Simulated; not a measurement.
# Hf2CS2 MXene monolayer in a perpendicular field, part 2 of 2

What dipole does a perpendicular field induce in the Hf2CS2 MXene monolayer? A positive field points along +c.

Plane-wave DFT, PBE-D3(BJ), built-in PAW (the session's first sound run).

So far. Step 10 (Field on, atoms free, field -0.1 V/Å): The dipole is -0.0429 e·Å. Step 11 (Response, atoms relaxed): The induced dipole is that of a conductor 7.70 Å thick.

### 12. With spin-orbit coupling, k-mesh 12×12×1

This step: plane-wave DFT, PBE, fully relativistic PAW with spin-orbit coupling.

Heavy atoms split their bands by spin-orbit coupling, so this run uses fully relativistic files and two-component states.

input.yaml reads:

```yaml
crystal:
  lattice:
    - [3.4097657361, 0.0, 0.0]
    - [-1.7048828681, 2.9529437484, 0.0]
    - [0.0, 0.0, 23.7552391601]
  atoms:
    - { symbol: S, position: [0.3333333333, 0.6666666667, 0.3788637925] }
    - { symbol: Hf, position: [0.6666666667, 0.3333333333, 0.44453726] }
    - { symbol: C, position: [0.0, 0.0, 0.5] }
    - { symbol: Hf, position: [0.3333333333, 0.6666666667, 0.55546274] }
    - { symbol: S, position: [0.6666666667, 0.3333333333, 0.6211362075] }
kpoints:
  mp_grid: { grid: [12, 12, 1] }
  band_path:
    path: [[0, 0, 0], [0.5, 0, 0], [0.33333333, 0.33333333, 0], [0, 0, 0]]
    npoints: 16
hamiltonian:
  xc: pbe
  pseudopotentials: { kind: paw_fr }
magnetization:
  noncollinear: true
  spin_orbit: true
scf:
  occupations: { method: fermi_dirac, width: 0.05 }
  convergence: { dr2_threshold: 1.0e-09 }
efield:
  axis: 3
  dipole_correction: true
  ramp_position: 0.97
  ramp_width: 0.06
  amplitude: 0
output:
  write_potential: true
  write_density: true
  volumetric_format: npy
```

Started as:

```bash
dft run input.yaml --threads 4 --pin off --max-ram 6144MiB --backend cpu --events-out ev --progress --plain --runs-dir out
```

Wall time 55 s (4 threads of Intel Xeon Platinum 8488C (Sapphire Rapids), shared host); peak memory 2.1 GiB; 3.6 min of CPU time.

This step gave:

- energy at zero smearing: -33541.1396 eV
- work function, upper face: 6.214 eV
- dipole along the normal: -1.50e-6 e·Å

The electronic bands at the labelled points (eV, zero at the Fermi level):

```
  point  band 63  band 64  band 65  band 66  band 67  band 68  band 69  band 70
      Γ    -0.55    -0.55     0.51     0.51     0.63     0.63     1.65     1.65
halfway    -1.35    -1.35    -0.75    -0.75    -0.52    -0.52     0.57     0.57
      M    -1.53    -1.53    -1.13    -1.13    -0.51    -0.51    -0.15    -0.15
halfway    -2.10    -2.10    -1.96    -1.96    -1.33    -1.33     1.22     1.22
      K    -2.10    -2.10    -2.04    -2.04    -1.99    -1.99     2.95     2.95
halfway    -1.66    -1.66    -1.38    -1.38    -0.92    -0.92     1.73     1.73
      Γ    -0.55    -0.55     0.51     0.51     0.63     0.63     1.65     1.65
```

The work function of the upper face is 6.21 eV.

### 13. With spin-orbit coupling, k-mesh 12×12×1, field -0.2 V/Å

The same in a field along the normal.

input.yaml, as its differences from that of step 12:

```diff
@@ -13,5 +13,3 @@
   mp_grid: { grid: [12, 12, 1] }
-  band_path:
-    path: [[0, 0, 0], [0.5, 0, 0], [0.33333333, 0.33333333, 0], [0, 0, 0]]
-    npoints: 16
+  band_path: { path: [[0, 0, 0], [0.12, 0, 0]], npoints: 24 }
 hamiltonian:
@@ -30,3 +28,3 @@
   ramp_width: 0.06
-  amplitude: 0
+  amplitude: -0.2
 output:
```

Wall time 46 s (4 threads); peak memory 2.1 GiB; 3 min of CPU time.

Numbers from this step:

- energy at zero smearing: -33541.1480 eV
- dipole along the normal: -0.08421 e·Å

The dipole is -0.0842 e·Å.

### 14. A changed input

This step: plane-wave DFT, PBE-D3(BJ), built-in PAW, but for the change named below.

A run with a changed input: it repeats the earlier run at 0.1 V/Å with magnetization to spin_polarized: true and scf.algorithm to density_mixing.

input.yaml, the sections that differ from step 13:

```yaml
kpoints:
  mp_grid: { grid: [18, 18, 1] }
  band_path:
    path: [[0, 0, 0], [0.5, 0, 0], [0.33333333, 0.33333333, 0], [0, 0, 0]]
    npoints: 16
hamiltonian:
  xc: pbe
  dispersion: d3bj
scf:
  occupations: { method: fermi_dirac, width: 0.05 }
  convergence: { dr2_threshold: 1.0e-10 }
  algorithm: density_mixing
efield:
  axis: 3
  dipole_correction: true
  ramp_position: 0.97
  ramp_width: 0.06
  amplitude: 0.1
magnetization:
  spin_polarized: true
# crystal, output: as in step 13
```

Elapsed: 14 s, on 4 threads; peak memory 1.1 GiB; 53 s of CPU time.

This step gave:

```
energy at zero smearing : -33505.2669 eV
dipole along the normal : 0.04211 e·Å
```

Deep bands are left out, so band numbers here count from the lowest band kept and differ from the log's. The electronic bands at the labelled points (eV, zero at the Fermi level; # counts the bands kept):

| point | up #7 | up #8 | up #9 | up #10 | down #7 | down #8 | down #9 | down #10 |
| --- | --- | --- | --- | --- | --- | --- | --- | --- |
| Γ | -0.62 | 0.48 | 0.48 | 1.62 | -0.62 | 0.48 | 0.48 | 1.62 |
| halfway | -1.44 | -0.78 | -0.65 | 0.48 | -1.44 | -0.78 | -0.65 | 0.48 |
| M | -1.61 | -1.19 | -0.62 | -0.24 | -1.61 | -1.19 | -0.62 | -0.24 |
| halfway | -2.17 | -2.06 | -1.43 | 1.13 | -2.17 | -2.06 | -1.43 | 1.13 |
| K | -2.18 | -2.14 | -2.12 | 2.93 | -2.18 | -2.14 | -2.12 | 2.93 |
| halfway | -1.76 | -1.47 | -1.01 | 1.65 | -1.76 | -1.47 | -1.01 | 1.65 |
| Γ | -0.62 | 0.48 | 0.48 | 1.62 | -0.62 | 0.48 | 0.48 | 1.62 |

```csv
quantity,this run,earlier run,difference
dipole along the normal (e·Å),0.04211,0.04211,-9.2e-8
```

The dipole moves by under 0.5 % or 5e-5 e·Å. The run took 14 SCF cycles against 13.

Of the bands kept, 6 cross the Fermi level on this path, both spins counted.

### 15. Varying the input: efield.amplitude = -0.1

This step: plane-wave DFT, PBE-D3(BJ), built-in PAW.

Another changed input: it repeats the earlier run at 0.1 V/Å with efield.amplitude from 0.1 to -0.1.

input.yaml, as its differences from that of step 14:

```diff
@@ -22,3 +22,2 @@
   convergence: { dr2_threshold: 1.0e-10 }
-  algorithm: density_mixing
 efield:
@@ -28,3 +27,3 @@
   ramp_width: 0.06
-  amplitude: 0.1
+  amplitude: -0.1
 output:
@@ -33,3 +32 @@
   volumetric_format: npy
-magnetization:
-  spin_polarized: true
```

Run time: 12 s. Hardware: 4 threads; peak memory 0.81 GiB; 46 s of CPU time.

This step gave:

| Quantity | Value |
| --- | --- |
| dipole along the normal | -0.04211 e·Å |

The electronic bands at the labelled points (eV, zero at the Fermi level):

```
  point  band 31  band 32  band 33  band 34  band 35  band 36  band 37  band 38
      Γ    -1.24    -0.62     0.48     0.48     1.62     1.62     1.88     3.45
halfway    -1.84    -1.44    -0.78    -0.65     0.48     3.04     3.17     3.20
      M    -2.63    -1.61    -1.19    -0.62    -0.24     2.77     4.74     5.01
halfway    -2.59    -2.17    -2.06    -1.43     1.13     3.61     3.99     4.22
      K    -2.45    -2.18    -2.14    -2.12     2.93     2.93     2.97     4.72
halfway    -1.88    -1.76    -1.47    -1.01     1.65     1.77     3.76     4.17
      Γ    -1.24    -0.62     0.48     0.48     1.62     1.62     1.88     3.45
```

```
                     quantity  this run  earlier run  difference
dipole along the normal (e·Å)  -0.04211      0.04211      -0.084
```

The applied field differs, and the slope found earlier predicts a dipole of -0.0421 e·Å; this run gives -0.0421 e·Å, in line with it.

### 16. Summary of results

```yaml
gap_without_field: none
work_function_upper_face: 6.14 eV
equivalent_conductor_thickness_atoms_held: 7.57 Å
equivalent_conductor_thickness_atoms_relaxed: 7.70 Å
```

The induced dipole equals that of a perfect conductor 7.57 Å thick, while the outer atoms lie 5.76 Å apart. Letting the atoms follow the field adds 0.14 Å to the equivalent conductor thickness: the ionic part of the response. There is no gap over 0.03 eV, with or without the field. The main runs have no spin polarisation; a magnetic state could lie lower and would change these results. The field series itself is without spin-orbit coupling. The MXene's terminations sit over the metal atoms of its far layer; the site over carbon or nitrogen, which some compounds prefer, was not run.

[Logs are printed without paths, hosts, clocks, repeated set-up lines and the standing remarks that a program may print on its own settings, such as how far it seeks lower states.]

[Hosts, paths, dates, database ids (printed as entryN), source tags and the programs' standing remarks are cut or masked in the printed files.]

[Maps of the electrostatic potential energy from the program leave out the sawtooth potential of an applied field or a dipole correction, so their vacuum need not be flat; planar profiles and work functions include it.]
